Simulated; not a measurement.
# Simulated STM of Ir(100)-(3x1) missing row

What would an STM show on Ir(100)-(3x1) missing row at several biases?

Calculated with an electronic-structure code; plane-wave DFT, PBE, built-in PAW, in the first sound run; inputs show where later runs differ.

## 1. Starting point

The cell holds 11 atoms: 11 Ir. Cell: a = 8.146 Å, b = 2.715 Å, c = 22.760 Å, α = 90.0°, β = 90.0°, γ = 90.0°. Vacuum lies along c.

## 2. Relaxing the slab

The structure is relaxed first, because levels and dipoles at a surface follow the positions of the outer atoms.

The input, input.yaml:

```yaml
crystal:
  lattice:
    - [8.1458701193, 0.0, 0.0]
    - [0.0, 2.7152900398, 0.0]
    - [0.0, 0.0, 22.76]
  atoms:
    - { symbol: Ir, position: [0.16666667, 0.5, 0.3734622144] }
    - { symbol: Ir, position: [0.5, 0.5, 0.3734622144] }
    - { symbol: Ir, position: [0.83333333, 0.5, 0.3734622144] }
    - { symbol: Ir, position: [0.0, 0.0, 0.4578207381] }
    - { symbol: Ir, position: [0.33333333, 0.0, 0.4578207381] }
    - { symbol: Ir, position: [0.66666667, 0.0, 0.4578207381] }
    - { symbol: Ir, position: [0.16666667, 0.5, 0.5421792619] }
    - { symbol: Ir, position: [0.5, 0.5, 0.5421792619] }
    - { symbol: Ir, position: [0.83333333, 0.5, 0.5421792619] }
    - { symbol: Ir, position: [0.0, 0.0, 0.6265377856] }
    - { symbol: Ir, position: [0.33333333, 0.0, 0.6265377856] }
kpoints:
  mp_grid: { grid: [4, 10, 1] }
hamiltonian:
  xc: pbe
scf:
  occupations: { method: fermi_dirac, width: 0.1 }
  convergence: { dr2_threshold: 1.0e-08 }
efield:
  axis: 3
  dipole_correction: true
  ramp_position: 0.97
  ramp_width: 0.06
relax:
  f_tol: 0.015
  max_steps: 90
  constraints: [{ sites: [0, 1, 2, 3, 4, 5] }]
output:
  write_potential: true
  write_density: true
  volumetric_format: npy
```

Command:

```console
dft run input.yaml --threads 4 --pin off --max-ram 6144MiB --backend cpu --events-out ev --progress --plain --runs-dir out
```

Numbers of over 12 decimals in the logs are rounded to 6 here.

The program printed:

```text
Engine: dft, aarch64-unknown-linux-gnu
Pseudopotentials: kind: paw
Pseudopotential: Ir, paw, valence charge 17, recommended cutoff 420 eV (normal), Ir.paw
Functional definition: PBE
  parameter kappa = 0.804
  parameter beta = 0.066725
  exchange = pbe_x(kappa = kappa, mu = beta*pi^2/3)
  correlation = pbe_c(beta = beta)
Crystal: 11 atoms, lattice volume = 503.415 Å³
Basis set: ecut = 420 eV, 9935 PW (Γ), exchange–correlation on 120×40×320 points (8 copies of the dense FFT grid, shifted against one another)
Bands: 113, of which v1, the nominal top of the filled ones, is band 94 counted from 1 (93 counted from 0)
Symmetry: 4 space group operations
Space group: Pmm2 (ITA 25), of the structure as read, at distance tolerance 8.0e-5 Å
k-points: 18 of 40
Non-local potential: Ir, projectors of the file, l = 0: 3, l = 1: 2, l = 2: 2, l = 3: 1
PAW form: soft (Blöchl's): semilocal exchange-correlation on the pseudo side does not see the compensation charge
PAW one-centre angular grid: Ir, 590 points (default); XC on 64 Gauss nodes
Initial density: superposition of atomic densities (neutral atoms: chi_scale 0, normalization atom), corrected by the library's trained network
Initial wavefunctions: pseudopotential atomic-orbital guess
Functional: x = pbe(κ = 0.804, μ = 0.219515), c = pbe(β = 0.066725)
SCF iter   1: F=—  HF=-131280.005494 eV  |F-HF|=—  |Δ(HF+E_count)|=         —  Δρ=6.97e-3  dr2=1.20e0  ethr=1.77e-3  p=0.022 e·Å  D=7.85e-3 V/Å  ΔV_dip=-0.18 eV  dr2_dipole=4.06e-2  V_vac-E_F(+/−)=4.99/5.16 eV  ⟨swp⟩=8.6  Hψ=8945  notcnv=0  defer=25
efield: sawtooth ramp at fractional position 0.9700 (set: `efield.ramp_position`, or a place that a band, a saddle search or an elastic batch's reference lends), width 0.0600; the density the first Hamiltonian is built on has a dipole p = 0.022 e·Å; the dipole correction subtracts the counter field D = 7.85e-3 V/Å, which shifts the + side's vacuum level by -0.18 eV against the − side's; the planar-averaged density in the ramp window peaks in size at 7.4e-6 e/Å³
preconditioner: auto → LDOS  [metal: Δε(μ)=0.007 eV  Ē_g=5.770 eV  σ=0.100 eV  W_gap=0.02  n_scr=72 (ndim 8)  ℏωp=16.5 eV  f_vac=0.605  D(μ)=15.53/eV (n_scr^D=88)  β→1.0]
SCF iter   2: F=—  HF=-131279.981383 eV  |F-HF|=—  |Δ(HF+E_count)|=   2.41e-2  Δρ=3.36e-3  dr2=6.96e-2  ethr=6.44e-4  p=0.033 e·Å  D=1.19e-2 V/Å  ΔV_dip=-0.27 eV  dr2_dipole=4.66e-4  V_vac-E_F(+/−)=5.17/5.44 eV  ⟨swp⟩=2.8  Hψ=3084  notcnv=0  defer=45
SCF iter   3: F=—  HF=-131279.980720 eV  |F-HF|=—  |Δ(HF+E_count)|=   6.63e-4  Δρ=2.05e-3  dr2=4.79e-2  ethr=3.72e-5  p=0.031 e·Å  D=1.13e-2 V/Å  ΔV_dip=-0.26 eV  dr2_dipole=2.83e-4  V_vac-E_F(+/−)=5.15/5.41 eV  ⟨swp⟩=3.0  Hψ=4065  notcnv=0  defer=45
SCF iter   4: F=—  HF=-131279.972583 eV  |F-HF|=—  |Δ(HF+E_count)|=   8.14e-3  Δρ=9.08e-4  dr2=7.91e-3  ethr=2.56e-5  p=0.032 e·Å  D=1.14e-2 V/Å  ΔV_dip=-0.26 eV  dr2_dipole=3.18e-5  V_vac-E_F(+/−)=5.18/5.44 eV  ⟨swp⟩=2.0  Hψ=2693  notcnv=0  defer=45
SCF iter   5: F=—  HF=-131279.971377 eV  |F-HF|=—  |Δ(HF+E_count)|=   1.21e-3  Δρ=1.77e-4  dr2=6.10e-4  ethr=4.23e-6  p=0.032 e·Å  D=1.15e-2 V/Å  ΔV_dip=-0.26 eV  dr2_dipole=5.76e-7  V_vac-E_F(+/−)=5.20/5.47 eV  ⟨swp⟩=2.0  Hψ=2770  notcnv=0  defer=45
SCF iter   6: F=—  HF=-131279.971302 eV  |F-HF|=—  |Δ(HF+E_count)|=   7.49e-5  Δρ=4.08e-5  dr2=2.13e-5  ethr=3.26e-7  p=0.032 e·Å  D=1.15e-2 V/Å  ΔV_dip=-0.26 eV  dr2_dipole=3.25e-8  V_vac-E_F(+/−)=5.21/5.48 eV  ⟨swp⟩=2.7  Hψ=3504  notcnv=0  defer=45
SCF iter   7: F=—  HF=-131279.971275 eV  |F-HF|=—  |Δ(HF+E_count)|=   2.76e-5  Δρ=1.98e-5  dr2=7.10e-6  ethr=1.14e-8  p=0.032 e·Å  D=1.15e-2 V/Å  ΔV_dip=-0.26 eV  dr2_dipole=3.75e-7  V_vac-E_F(+/−)=5.22/5.48 eV  ⟨swp⟩=2.7  Hψ=3426  notcnv=0  defer=45
SCF iter   8: F=—  HF=-131279.970909 eV  |F-HF|=—  |Δ(HF+E_count)|=   3.66e-4  Δρ=7.82e-6  dr2=4.88e-7  ethr=3.80e-9  p=0.032 e·Å  D=1.15e-2 V/Å  ΔV_dip=-0.26 eV  dr2_dipole=3.50e-8  V_vac-E_F(+/−)=5.22/5.48 eV  ⟨swp⟩=2.0  Hψ=2924  notcnv=0  defer=41
SCF iter   9: F=—  HF=-131279.970909 eV  |F-HF|=—  |Δ(HF+E_count)|=   1.48e-7  Δρ=2.94e-6  dr2=7.34e-8  ethr=2.61e-10  p=0.032 e·Å  D=1.15e-2 V/Å  ΔV_dip=-0.26 eV  dr2_dipole=6.46e-9  V_vac-E_F(+/−)=5.22/5.48 eV  ⟨swp⟩=3.4  Hψ=4274  notcnv=0  defer=41
SCF iter  10: F=-131279.970909 eV  HF=-131279.970909 eV  |F-HF|=9.20e-9  |Δ(HF+E_count)|=   9.01e-8  Δρ=8.87e-7  dr2=5.43e-9  ethr=5.35e-12  p=0.032 e·Å  D=1.15e-2 V/Å  ΔV_dip=-0.26 eV  dr2_dipole=1.29e-10  V_vac-E_F(+/−)=5.22/5.48 eV  ⟨swp⟩=8.0  Hψ=15468  notcnv=0
SCF 1 converged in 10 iterations: F = -131279.970909 eV  dr2 = 5.43e-9
  greatest PAW one-centre occupation: 1.000 electrons in one spin orbital (limit 2), on the Ir atom at site 5 (counted from 0), in its partial waves of l = 0
relax step   1: F+E_penalty+E_count = -131279.97090909 eV  Δ(F+E_penalty+E_count) = +0.000e0 eV  max|allowed force component| = 1.040e0 eV/Å  Δτ_max = 0.0000 Å  (10 SCF iters, accepted)
Initial density: handed on by an earlier stage of this run
Initial wavefunctions: those handed on with the density
iter 1 solved again at ethr=1.91e-3 eV; its pass at ethr=3.10e-3 eV (dr2=3.57e0 eV) is discarded
SCF iter   1: F=—  HF=-131280.179046 eV  |F-HF|=—  |Δ(HF+E_count)|=         —  Δρ=1.13e-2  dr2=3.08e0  ethr=1.91e-3  p=0.032 e·Å  D=1.15e-2 V/Å  ΔV_dip=-0.26 eV  dr2_dipole=7.99e-1  V_vac-E_F(+/−)=5.19/5.45 eV  ⟨swp⟩=1.1  Hψ=7231  notcnv=0  defer=28
efield: sawtooth ramp at fractional position 0.9700 (set: `efield.ramp_position`, or a place that a band, a saddle search or an elastic batch's reference lends), width 0.0600; the density the first Hamiltonian is built on has a dipole p = 0.032 e·Å; the dipole correction subtracts the counter field D = 1.15e-2 V/Å, which shifts the + side's vacuum level by -0.26 eV against the − side's; the planar-averaged density in the ramp window peaks in size at 1.5e-6 e/Å³
preconditioner: auto → LDOS  [metal: Δε(μ)=0.019 eV  Ē_g=5.998 eV  σ=0.100 eV  W_gap=0.05  n_scr=72 (ndim 8)  ℏωp=16.5 eV  f_vac=0.613  D(μ)=15.53/eV (n_scr^D=88)  β→1.0]
SCF iter   2: F=—  HF=-131280.106498 eV  |F-HF|=—  |Δ(HF+E_count)|=   7.25e-2  Δρ=4.12e-3  dr2=1.92e-1  ethr=1.65e-3  p=0.043 e·Å  D=1.56e-2 V/Å  ΔV_dip=-0.36 eV  dr2_dipole=7.01e-3  V_vac-E_F(+/−)=5.19/5.54 eV  ⟨swp⟩=2.3  Hψ=3313  notcnv=0  defer=29
SCF iter   3: F=—  HF=-131280.086752 eV  |F-HF|=—  |Δ(HF+E_count)|=   1.97e-2  Δρ=2.54e-3  dr2=7.11e-2  ethr=1.03e-4  p=0.033 e·Å  D=1.20e-2 V/Å  ΔV_dip=-0.27 eV  dr2_dipole=4.11e-4  V_vac-E_F(+/−)=5.24/5.51 eV  ⟨swp⟩=2.5  Hψ=3951  notcnv=0  defer=33
[...]
SCF iter   8: F=—  HF=-131280.162127 eV  |F-HF|=—  |Δ(HF+E_count)|=   2.60e-7  Δρ=2.63e-6  dr2=5.22e-8  ethr=2.49e-10  p=0.032 e·Å  D=1.16e-2 V/Å  ΔV_dip=-0.26 eV  dr2_dipole=1.98e-9  V_vac-E_F(+/−)=5.25/5.51 eV  ⟨swp⟩=2.3  Hψ=3184  notcnv=0  defer=44
SCF iter   9: F=-131280.162128 eV  HF=-131280.162128 eV  |F-HF|=6.40e-8  |Δ(HF+E_count)|=   3.78e-7  Δρ=8.58e-7  dr2=9.81e-9  ethr=5.35e-12  p=0.032 e·Å  D=1.17e-2 V/Å  ΔV_dip=-0.27 eV  dr2_dipole=2.63e-10  V_vac-E_F(+/−)=5.25/5.51 eV  ⟨swp⟩=10.7  Hψ=14912  notcnv=0
SCF 3 converged in 9 iterations: F = -131280.162128 eV  dr2 = 9.81e-9
relax step   3: F+E_penalty+E_count = -131280.16212775 eV  Δ(F+E_penalty+E_count) = -9.506e-2 eV  max|allowed force component| = 2.656e-1 eV/Å  Δτ_max = 0.0783 Å  (9 SCF iters, accepted)
[...]
relax step   4: F+E_penalty+E_count = -131280.16508669 eV  Δ(F+E_penalty+E_count) = -2.959e-3 eV  max|allowed force component| = 3.334e-2 eV/Å  Δτ_max = 0.0092 Å  (7 SCF iters, accepted)
SCF iter   1: F=—  HF=-131280.165793 eV  |F-HF|=—  |Δ(HF+E_count)|=         —  Δρ=2.47e-4  dr2=5.46e-4  ethr=7.99e-6  p=0.032 e·Å  D=1.15e-2 V/Å  ΔV_dip=-0.26 eV  dr2_dipole=1.20e-4  V_vac-E_F(+/−)=5.25/5.51 eV  ⟨swp⟩=2.0  Hψ=3589  notcnv=0  defer=45
efield: sawtooth ramp at fractional position 0.9700 (set: `efield.ramp_position`, or a place that a band, a saddle search or an elastic batch's reference lends), width 0.0600; the density the first Hamiltonian is built on has a dipole p = 0.032 e·Å; the dipole correction subtracts the counter field D = 1.15e-2 V/Å, which shifts the + side's vacuum level by -0.26 eV against the − side's; the planar-averaged density in the ramp window peaks in size at 2.2e-6 e/Å³
preconditioner: auto → LDOS  [metal: Δε(μ)=0.021 eV  Ē_g=5.893 eV  σ=0.100 eV  W_gap=0.05  n_scr=72 (ndim 8)  ℏωp=16.5 eV  f_vac=0.609  D(μ)=15.81/eV (n_scr^D=96)  β→1.0]
SCF iter   2: F=—  HF=-131280.165762 eV  |F-HF|=—  |Δ(HF+E_count)|=   3.15e-5  Δρ=1.37e-4  dr2=2.24e-4  ethr=2.92e-7  p=0.032 e·Å  D=1.15e-2 V/Å  ΔV_dip=-0.26 eV  dr2_dipole=1.57e-6  V_vac-E_F(+/−)=5.25/5.51 eV  ⟨swp⟩=3.3  Hψ=4186  notcnv=0  defer=45
SCF iter   3: F=—  HF=-131280.165721 eV  |F-HF|=—  |Δ(HF+E_count)|=   4.10e-5  Δρ=4.53e-5  dr2=2.58e-5  ethr=1.20e-7  p=0.032 e·Å  D=1.15e-2 V/Å  ΔV_dip=-0.26 eV  dr2_dipole=6.30e-7  V_vac-E_F(+/−)=5.25/5.51 eV  ⟨swp⟩=2.1  Hψ=2985  notcnv=0  defer=45
SCF iter   4: F=—  HF=-131280.165759 eV  |F-HF|=—  |Δ(HF+E_count)|=   3.86e-5  Δρ=1.00e-5  dr2=8.16e-7  ethr=1.38e-8  p=0.032 e·Å  D=1.15e-2 V/Å  ΔV_dip=-0.26 eV  dr2_dipole=2.34e-8  V_vac-E_F(+/−)=5.25/5.51 eV  ⟨swp⟩=2.7  Hψ=3388  notcnv=0  defer=45
SCF iter   5: F=—  HF=-131280.165343 eV  |F-HF|=—  |Δ(HF+E_count)|=   4.17e-4  Δρ=3.25e-6  dr2=9.86e-8  ethr=4.36e-10  p=0.032 e·Å  D=1.15e-2 V/Å  ΔV_dip=-0.26 eV  dr2_dipole=2.98e-9  V_vac-E_F(+/−)=5.25/5.51 eV  ⟨swp⟩=2.7  Hψ=3760  notcnv=0  defer=45
SCF iter   6: F=—  HF=-131280.165343 eV  |F-HF|=—  |Δ(HF+E_count)|=   1.60e-7  Δρ=1.26e-6  dr2=1.40e-8  ethr=5.27e-11  p=0.032 e·Å  D=1.15e-2 V/Å  ΔV_dip=-0.26 eV  dr2_dipole=3.84e-10  V_vac-E_F(+/−)=5.25/5.51 eV  ⟨swp⟩=2.2  Hψ=3045  notcnv=0  defer=45
SCF iter   7: F=-131280.165343 eV  HF=-131280.165343 eV  |F-HF|=7.16e-9  |Δ(HF+E_count)|=   3.93e-8  Δρ=3.82e-7  dr2=1.00e-9  ethr=5.35e-12  p=0.032 e·Å  D=1.15e-2 V/Å  ΔV_dip=-0.26 eV  dr2_dipole=2.37e-12  V_vac-E_F(+/−)=5.25/5.51 eV  ⟨swp⟩=9.9  Hψ=14028  notcnv=0
SCF 5 converged in 7 iterations: F = -131280.165343 eV  dr2 = 1.00e-9
relax step   5: F+E_penalty+E_count = -131280.16534274 eV  Δ(F+E_penalty+E_count) = -2.560e-4 eV  max|allowed force component| = 3.685e-3 eV/Å  Δτ_max = 0.0054 Å  (7 SCF iters, accepted)
NSCF: frozen V_eff on 18 k-points
the band table was solved once a step of the walk had ended and its energy, with any forces and stress, was formed, with the checks that follow a solve (10580 applications of the Hamiltonian). They found nothing against the state; the energy, forces and stress were not computed again (output.eigenvalues in the input reference)
WARN: The output density's exchange-correlation potential varies sharply where the density is thin. Do not read a vacuum level from v_tot or v_xc, or from such a field of the output density. On a cell that repeats whose density bears no net charge and no dipole along the vacuum's axis use v_es (v_loc + v_h of the components); under efield.dipole_correction with no amplitude use v_es + v_field, which holds any externa [...]
SCF converged after 7 iterations
Free energy (F): -131280.165343 eV
Harris-Foulkes:  -131280.165343 eV  (|F-HF|=7.16e-9)
Internal energy: -131279.649301 eV  (E = F + TS)
E sigma→0 (E₀):  -131279.907322 eV
Entropy (-TS):   -0.516042 eV (-46.913 meV/atom)
Fermi energy:    4.213723 eV
Dipole field:    D = 0.011516 V/Å  (p = 0.032038 e·Å, saw-weighted, corrected)
Work function:   Φ+ = 5.2500 eV   Φ− = 5.5121 eV
Levels:          The Fermi level and band energies are counted from a zero that moves with the ramp; work functions are not
--- Per-component energies (eV) ---
  E_band       = -4839.298204
  E_kinetic    = 6833.329380
  E_local      = -269934.893939  (includes V_loc(G=0)·N_el)
  E_nonlocal   = 805.983029
  E_hartree    = 131644.723600
  E_xc         = -2933.496924
  E_vxc        = -3281.463860  (∫ρ·V_xc dr)
  E_paw        = -101458.396184  (= ΣΔE_a)
  E_vpaw       = -2552.293242  (= ΣTr[D̂ρ^β])
  E_aug_tail   = 0.000640  (compensation charges beyond the density's cutoff)
  E_efield     = 0.000184  (sawtooth field / dipole correction)
  E_vefield    = 0.589180  (∫n·V_field dr)
  E_ewald      = 103763.100913
  E_smearing   = -0.516042  (= −TS)
  E_closure    = -0.000000  (closes the sum)
  Σ components = -131280.165343   (vs F -131280.165343, Δ=0.00e0)
--- Forces (eV/Å), atoms counted from 1 ---
  atom   1  Ir     0.00000000     0.00000000     0.84135120
  atom   2  Ir    -0.03362547     0.00000000     0.55115762
  atom   3  Ir     0.03362547     0.00000000     0.55115762
  atom   4  Ir    -0.27155165    -0.00000000    -0.71920568
  atom   5  Ir     0.27155165    -0.00000000    -0.71920568
  atom   6  Ir     0.00000000    -0.00000000    -0.49589981
  atom   7  Ir     0.00000000     0.00000000     0.00184011
  atom   8  Ir     0.00218548    -0.00000000    -0.00368537
  atom   9  Ir    -0.00218548     0.00000000    -0.00368537
  atom  10  Ir    -0.00321278     0.00000000    -0.00190635
  atom  11  Ir     0.00321278    -0.00000000    -0.00190635
  max |Σ_I F_I| component: 1.20e-5 eV/Å
--- Band table (eV; the first three rows and the last of 18) ---
  k-point 0: bands = [... 90 lower, 3.7562, 3.7851, 3.9519, 4.0158, 4.1423, 4.2631, 4.5162, 4.5574, ... 15 higher]
  k-point 1: bands = [... 90 lower, 3.5329, 3.6981, 3.9424, 3.9494, 4.1103, 4.2676, 4.3673, 4.4313, ... 15 higher]
  k-point 2: bands = [... 90 lower, 3.4002, 3.5519, 3.6683, 3.9179, 3.9325, 4.2132, 4.2194, 4.3839, ... 15 higher]
  k-point 17: bands = [... 90 lower, 4.5973, 4.7149, 4.9683, 4.9888, 5.2637, 5.4665, 5.8033, 5.9424, ... 15 higher]
--- Relaxed structure (5 steps of the walk, 5 accepted, 0 SCFs on fresh bases) ---
  F+E_penalty+E_count = -131280.16534274 eV   max|allowed force component| = 3.685e-3 eV/Å
  atoms:
    - { symbol: Ir, position: [0.166667, 0.500000, 0.3734622144] }
    - { symbol: Ir, position: [0.500000, 0.500000, 0.3734622144] }
    - { symbol: Ir, position: [0.833333, 0.500000, 0.3734622144] }
    - { symbol: Ir, position: [1.6666666607429387e-9, 0.0, 0.4578207381] }
    - { symbol: Ir, position: [0.333333, 0.0, 0.4578207381] }
    - { symbol: Ir, position: [0.666667, 0.0, 0.4578207381] }
    - { symbol: Ir, position: [0.166667, 0.500000, 0.540243] }
    - { symbol: Ir, position: [0.506782, 0.500000, 0.545267] }
    - { symbol: Ir, position: [0.826551, 0.500000, 0.545267] }
    - { symbol: Ir, position: [0.00384488, -2.2911881525465933e-18, 0.621614] }
    - { symbol: Ir, position: [0.329488, -2.29118815254657e-18, 0.621614] }
```

Wall time 2.4 min (4 threads of Arm Neoverse V1, shared host); peak memory 1.7 GiB.

Relaxation path:

```csv
step,energy less that of the first step (eV),largest force component (eV/Å)
1,0.0000,1.0404
2,-0.0962,1.2522
3,-0.1912,0.2656
4,-0.1942,0.0333
5,-0.1944,0.0037
```

The run keeps the 4 symmetry operations that it works with, so distortions that break them were not tested.

The atoms that moved most (Å):

| atom | dx | dy | dz | length |
| --- | --- | --- | --- | --- |
| Ir10 | 0.031 | 0.000 | -0.112 | 0.116 |
| Ir11 | -0.031 | 0.000 | -0.112 | 0.116 |
| Ir8 | 0.055 | 0.000 | 0.070 | 0.089 |
| Ir9 | -0.055 | 0.000 | 0.070 | 0.089 |
| Ir7 | 0.000 | 0.000 | -0.044 | 0.044 |

Numbers from this step:

```
energy at zero smearing        : -131279.9073 eV
work function, upper face      : 5.250 eV
work function, lower face      : 5.512 eV
dipole along the normal        : 0.03204 e·Å
step between the vacuum levels : -0.2621 eV
```

The relaxation took 5 steps and lowered the energy by 0.19 eV; the largest force on the free atoms ends at 0.0037 eV/Å.

The work function of the upper face is 5.25 eV.

(Continued in part 2 of 4.)

[Logs are printed without paths, hosts, clocks, repeated set-up lines and the standing remarks that a program may print on its own settings, such as how far it seeks lower states.]

[Hosts, paths, dates, database ids (printed as entryN), source tags and the programs' standing remarks are cut or masked in the printed files.]
